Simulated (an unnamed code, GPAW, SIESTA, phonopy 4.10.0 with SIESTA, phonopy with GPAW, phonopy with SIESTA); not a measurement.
# Y3Zr (Pm-3m): frozen phonons in the unit cell, part 2 of 2

Is this structure of Y3Zr (Pm-3m) stable at the zone centre, and do the programs agree?

GPAW 26.7.0; DFT LDA, scalar-relativistic, plane waves, GPAW PAW setups (first level; the others are named where they enter).

So far. Step 5 (From forces to phonons, GPAW LDA (own cell)): The lowest optical mode at Γ lies at 118 cm⁻¹. Step 6 (Displaced cells, SIESTA LDA DZP): The largest force component is 0.086 eV/Å.

The structure was built from a prototype and need not be the compound's stable phase.

## (7) Force constants by phonopy, SIESTA LDA DZP

Level of this step: DFT LDA, numerical atomic orbitals (DZP), PseudoDojo norm-conserving pseudopotentials converted to PSML (phonopy 4.10.0 with SIESTA).

Contents of phonons.py:

```python
import numpy as np
import phonopy

ph = phonopy.load('phonopy_disp.yaml', produce_fc=False, is_nac=False)
f = np.load('forces.npy')
ph.forces = f - f.mean(axis=1, keepdims=True)
ph.produce_force_constants()
ph.symmetrize_force_constants()
ph.run_qpoints([[0, 0, 0]])
print('THz', np.round(ph.qpoints.frequencies[0], 3))
ph.set_irreps([0, 0, 0], degeneracy_tolerance=0.05)
ph.show_irreps()
```

The run is started by

```
$ python phonons.py
```

The program printed:

```text
THz [-0.     0.     0.     3.763  3.763  3.763  4.086  4.086  4.086  4.7
  4.7    4.7  ]

-------------------------------
  Irreducible representations
-------------------------------
q-point: [0. 0. 0.]
Point group: m-3m
Point group at q-point: m-3m

Original rotation matrices:

     1         2         3         4         5         6
 --------  --------  --------  --------  --------  --------
  1  0  0  -1  0  0   0 -1  0   0  1  0  -1  0  0   1  0  0
  0  1  0   0 -1  0   1  0  0  -1  0  0   0 -1  0   0  1  0
  0  0  1   0  0 -1   0  0  1   0  0 -1   0  0  1   0  0 -1

     7         8         9        10        11        12
 --------  --------  --------  --------  --------  --------
  0  1  0   0 -1  0   1  0  0  -1  0  0   0 -1  0   0  1  0
 -1  0  0   1  0  0   0 -1  0   0  1  0  -1  0  0   1  0  0
  0  0  1   0  0 -1   0  0 -1   0  0  1   0  0 -1   0  0  1

    13        14        15        16        17        18
 --------  --------  --------  --------  --------  --------
 -1  0  0   1  0  0   0  1  0   0 -1  0   0  0  1   0  0 -1
  0  1  0   0 -1  0   1  0  0  -1  0  0   1  0  0  -1  0  0
  0  0 -1   0  0  1   0  0 -1   0  0  1   0  1  0   0 -1  0

    19        20        21        22        23        24
 --------  --------  --------  --------  --------  --------
  0  0  1   0  0 -1   0  0  1   0  0 -1   0  0  1   0  0 -1
  0 -1  0   0  1  0  -1  0  0   1  0  0   0  1  0   0 -1  0
  1  0  0  -1  0  0   0 -1  0   0  1  0  -1  0  0   1  0  0

    25        26        27        28        29        30
 --------  --------  --------  --------  --------  --------
  0  0 -1   0  0  1   0  0 -1   0  0  1   0  0 -1   0  0  1
  1  0  0  -1  0  0   0 -1  0   0  1  0  -1  0  0   1  0  0
  0 -1  0   0  1  0  -1  0  0   1  0  0   0  1  0   0 -1  0

    31        32        33        34        35        36
 --------  --------  --------  --------  --------  --------
  0  0 -1   0  0  1   0  1  0   0 -1  0   1  0  0  -1  0  0
[...]
37        38        39        40        41        42
 --------  --------  --------  --------  --------  --------
[...]
43        44        45        46        47        48
 --------  --------  --------  --------  --------  --------
[...]
Transformation matrix:

 1.000  0.000  0.000
 0.000  1.000  0.000
 0.000  0.000  1.000

Rotation matrices after transformation matrix:

     E         i        C4        S4       C4^2       sgh
 --------  --------  --------  --------  --------  --------
[...]
C4        S4       C4^2       sgh       C2        sgd
 --------  --------  --------  --------  --------  --------
[...]
C4^2       sgh       C2        sgd       C3        S6
 --------  --------  --------  --------  --------  --------
[...]
C2        sgd       C3        S6        C4        S4
 --------  --------  --------  --------  --------  --------
[...]
C3        S6        C2        sgd       C3        S6
 --------  --------  --------  --------  --------  --------
[...]
C4        S4        C3        S6        C4        S4
 --------  --------  --------  --------  --------  --------
[...]
0  1  0   0 -1  0   0  0  1   0  0 -1   0  0  1   0  0 -1
  1  0  0  -1  0  0   1  0  0  -1  0  0   0 -1  0   0  1  0

    C3        S6        C2        sgd       C3        S6
 --------  --------  --------  --------  --------  --------
  0 -1  0   0  1  0  -1  0  0   1  0  0   0 -1  0   0  1  0
  0  0  1   0  0 -1   0  0  1   0  0 -1   0  0 -1   0  0  1
 -1  0  0   1  0  0   0  1  0   0 -1  0   1  0  0  -1  0  0

    C2        sgd       C3        S6        C4        S4
 --------  --------  --------  --------  --------  --------
 -1  0  0   1  0  0   0  1  0   0 -1  0   1  0  0  -1  0  0
  0  0 -1   0  0  1   0  0 -1   0  0  1   0  0 -1   0  0  1
  0 -1  0   0  1  0  -1  0  0   1  0  0   0  1  0   0 -1  0

Character table:

  1 (  -0.000): T1u
    ( 3,   0.0) ( 3, 180.0) ( 1,   0.0) ( 1, 180.0) ( 1, 180.0) ( 1,   0.0)
    ( 1,   0.0) ( 1, 180.0) ( 1, 180.0) ( 1,   0.0) ( 1, 180.0) ( 1,   0.0)
    ( 1, 180.0) ( 1,   0.0) ( 1, 180.0) ( 1,   0.0) ( 0,   0.0) ( 0,   0.0)
    ( 1, 180.0) ( 1,   0.0) ( 0,   0.0) ( 0,   0.0) ( 1,   0.0) ( 1, 180.0)
    ( 0,   0.0) ( 0,   0.0) ( 1, 180.0) ( 1,   0.0) ( 0,   0.0) ( 0,   0.0)
    ( 1,   0.0) ( 1, 180.0) ( 0,   0.0) ( 0,   0.0) ( 1,   0.0) ( 1, 180.0)
    ( 0,   0.0) ( 0,   0.0) ( 1, 180.0) ( 1,   0.0) ( 0,   0.0) ( 0,   0.0)
    ( 1, 180.0) ( 1,   0.0) ( 0,   0.0) ( 0,   0.0) ( 1,   0.0) ( 1, 180.0)

  4 (   3.763): T1u
    ( 3,   0.0) ( 3, 180.0) ( 1,   0.0) ( 1, 180.0) ( 1, 180.0) ( 1,   0.0)
    ( 1,   0.0) ( 1, 180.0) ( 1, 180.0) ( 1,   0.0) ( 1, 180.0) ( 1,   0.0)
    ( 1, 180.0) ( 1,   0.0) ( 1, 180.0) ( 1,   0.0) ( 0,   0.0) ( 0,   0.0)
    ( 1, 180.0) ( 1,   0.0) ( 0,   0.0) ( 0,   0.0) ( 1,   0.0) ( 1, 180.0)
    ( 0,   0.0) ( 0,   0.0) ( 1, 180.0) ( 1,   0.0) ( 0,   0.0) ( 0,   0.0)
    ( 1,   0.0) ( 1, 180.0) ( 0,   0.0) ( 0,   0.0) ( 1,   0.0) ( 1, 180.0)
    ( 0,   0.0) ( 0,   0.0) ( 1, 180.0) ( 1,   0.0) ( 0,   0.0) ( 0,   0.0)
    ( 1, 180.0) ( 1,   0.0) ( 0,   0.0) ( 0,   0.0) ( 1,   0.0) ( 1, 180.0)

  7 (   4.086): T2u
[...]
10 (   4.700): T1u
    ( 3,   0.0) ( 3, 180.0) ( 1,   0.0) ( 1, 180.0) ( 1, 180.0) ( 1,   0.0)
    ( 1,   0.0) ( 1, 180.0) ( 1, 180.0) ( 1,   0.0) ( 1, 180.0) ( 1,   0.0)
    ( 1, 180.0) ( 1,   0.0) ( 1, 180.0) ( 1,   0.0) ( 0,   0.0) ( 0,   0.0)
    ( 1, 180.0) ( 1,   0.0) ( 0,   0.0) ( 0,   0.0) ( 1,   0.0) ( 1, 180.0)
    ( 0,   0.0) ( 0,   0.0) ( 1, 180.0) ( 1,   0.0) ( 0,   0.0) ( 0,   0.0)
    ( 1,   0.0) ( 1, 180.0) ( 0,   0.0) ( 0,   0.0) ( 1,   0.0) ( 1, 180.0)
    ( 0,   0.0) ( 0,   0.0) ( 1, 180.0) ( 1,   0.0) ( 0,   0.0) ( 0,   0.0)
    ( 1, 180.0) ( 1,   0.0) ( 0,   0.0) ( 0,   0.0) ( 1,   0.0) ( 1, 180.0)
```

Worked out from the results:

- highest optical zone-centre mode (no LO-TO term): 156.8 cm⁻¹
- lowest optical zone-centre mode: 125.5 cm⁻¹

No LO-TO term; unit eigenvectors of the mass-weighted matrix. The modes at Γ (shares of kinetic energy by element, %):

```tsv
mode	frequency (cm⁻¹)	symmetry	Zr %	Y %
1	0.0	T1u	25	75
2	0.0	T1u	25	75
3	0.0	T1u	25	75
4	125.5	T1u	65	35
5	125.5	T1u	65	35
6	125.5	T1u	65	35
7	136.3	T2u	0	100
8	136.3	T2u	0	100
9	136.3	T2u	0	100
10	156.8	T1u	9	91
11	156.8	T1u	9	91
12	156.8	T1u	9	91
```

The highest optical mode goes from 151 cm⁻¹ in the first level to 157 cm⁻¹ in the same cell.

## (8) The two compared: GPAW LDA 500 (own cell) and SIESTA LDA DZP

Both runs label their modes, so like is set beside like.

Numbers from this step:

| Quantity | Value |
| --- | --- |
| root-mean-square difference | 5.53 cm⁻¹ |
| largest difference | 7.4 cm⁻¹ |

Optical modes, paired by symmetry label. Frequencies side by side, by row:

```tsv
q (reciprocal lattice)	mode	GPAW LDA 500 (own cell) (cm⁻¹)	SIESTA LDA DZP (cm⁻¹)
0 0 0	4	118.1	125.5
0 0 0	5	118.1	125.5
0 0 0	6	118.1	125.5
0 0 0	7	133.3	136.3
0 0 0	8	133.3	136.3
0 0 0	9	133.3	136.3
0 0 0	10	151.5	156.8
0 0 0	11	151.5	156.8
0 0 0	12	151.5	156.8
```

The largest difference on the solved modes is 7.4 cm⁻¹, 4.9 % of the first level's highest frequency, on a mode that goes from 118 to 126 cm⁻¹.

## (9) Displaced cells, GPAW LDA dzp

Atomic orbitals (dzp) on a grid make a smaller and less complete basis than plane waves.

This step: DFT LDA, scalar-relativistic, numerical atomic orbitals (dzp), GPAW PAW setups (GPAW 26.7.0).

Contents of forces.py:

```python
import os
import numpy as np
from ase.io import read, write
from gpaw import GPAW, FermiDirac
from glob import glob
from ase.parallel import parprint, world

def calculator(label):
    return GPAW(mode='lcao', basis='dzp', h=0.15, xc='LDA', kpts={'size': (8, 8, 8), 'gamma': True},
                occupations=FermiDirac(0.1), convergence={'density': 1e-7}, maxiter=200, txt=label + '.txt')

forces = []
for name in sorted(glob('POSCAR-*')):
    atoms = read(name, format='vasp')
    atoms.calc = calculator(name.replace('POSCAR', 'disp'))
    forces.append(atoms.get_forces())
    parprint(name, 'energy', round(atoms.get_potential_energy(), 6), 'eV  largest force', round(float(abs(forces[-1]).max()), 5), 'eV/A', flush=True)
if world.rank == 0:
    np.save('forces.npy', np.array(forces))
```

Contents of POSCAR:

```
Zr Y 
 1.0000000000000000
     4.7481493000000006    0.0000000000000000    0.0000000000000000
     0.0000000000000000    4.7481493000000006    0.0000000000000000
     0.0000000000000000    0.0000000000000000    4.7481493000000006
 Zr  Y  
   1   3
Direct
  0.0000000000000000  0.0000000000000000  0.0000000000000000
  0.0000000000000000  0.5000000000000000  0.5000000000000000
  0.5000000000000000  0.0000000000000000  0.5000000000000000
  0.5000000000000000  0.5000000000000000  0.0000000000000000
```

Contents of displace.py:

```python
import phonopy
from phonopy.interface.calculator import read_crystal_structure, write_supercells_with_displacements

cell, info = read_crystal_structure('POSCAR', interface_mode='vasp')
ph = phonopy.Phonopy(cell, supercell_matrix=[1, 1, 1], primitive_matrix='P')
ph.generate_displacements(distance=0.02)
write_supercells_with_displacements('vasp', ph.supercell, ph.supercells_with_displacements)
ph.save('phonopy_disp.yaml')
print(len(ph.supercells_with_displacements), 'displaced supercells of', len(ph.supercell), 'atoms')
```

The run is started by

```
$ python displace.py
$ mpirun -n 2 gpaw python forces.py
```

The program printed:

```text

```

The run was cut off at its time limit.

The time allotted to this level ran out, so this level gives no phonons.

## (10) All levels side by side

Results are set side by side.

Optical modes at the zone centre, no LO-TO term. Levels:

```tsv
level	volume (Å³/atom)	highest (cm⁻¹)	median (cm⁻¹)	lowest optical (cm⁻¹)	imaginary modes
GPAW LDA 500 (own cell)	26.76	151.5	133.3	118.1	0
SIESTA LDA DZP	26.76	156.8	136.3	125.5	0
```

The highest mode spans 151.5 to 156.8 cm⁻¹ over the rows.

## (11) Outcome

* space group after relaxation: Pm-3m
* highest and lowest optical mode, GPAW LDA 500 (own cell): 152 and 118 cm⁻¹
* highest and lowest optical mode, SIESTA LDA DZP: 157 and 126 cm⁻¹
* highest optical zone-centre mode (no LO-TO term) (first level): 151.5 cm⁻¹

**Reading.** With GPAW LDA the optical modes of Y3Zr at the zone centre run from 118 to 151 cm⁻¹, so it is stable at Γ. In the first level's cell, SIESTA LDA DZP misses GPAW LDA 500 by 3.7 % of its highest frequency (root mean square). No phonons were obtained from GPAW LDA dzp. No row of the table has an imaginary mode at the zone centre; other wavevectors were not solved. These are harmonic frequencies at zero temperature: anharmonic shifts and linewidths and thermal expansion are left out. In a metal the frequencies hang on the k mesh and the smearing, most of all near Kohn anomalies. The runs are without spin polarisation, although the cell has an odd electron count or an open d or f shell, so a magnetic state was not tested. The structure is a hypothetical one, built on a prototype. The electrons are smeared by 0.1 eV in the forces, which acts like an electron temperature; in a metal or semimetal, modes can move by several per cent with it and with the k mesh.

[Host names and launcher messages were left out of these logs when they were recorded.]

[Logs are printed without paths, hosts, clocks, repeated set-up lines and the standing remarks that a program may print on its own settings, such as how far it seeks lower states.]

[Hosts, paths, dates, database ids (printed as entryN), source tags and the programs' standing remarks are cut or masked in the printed files.]
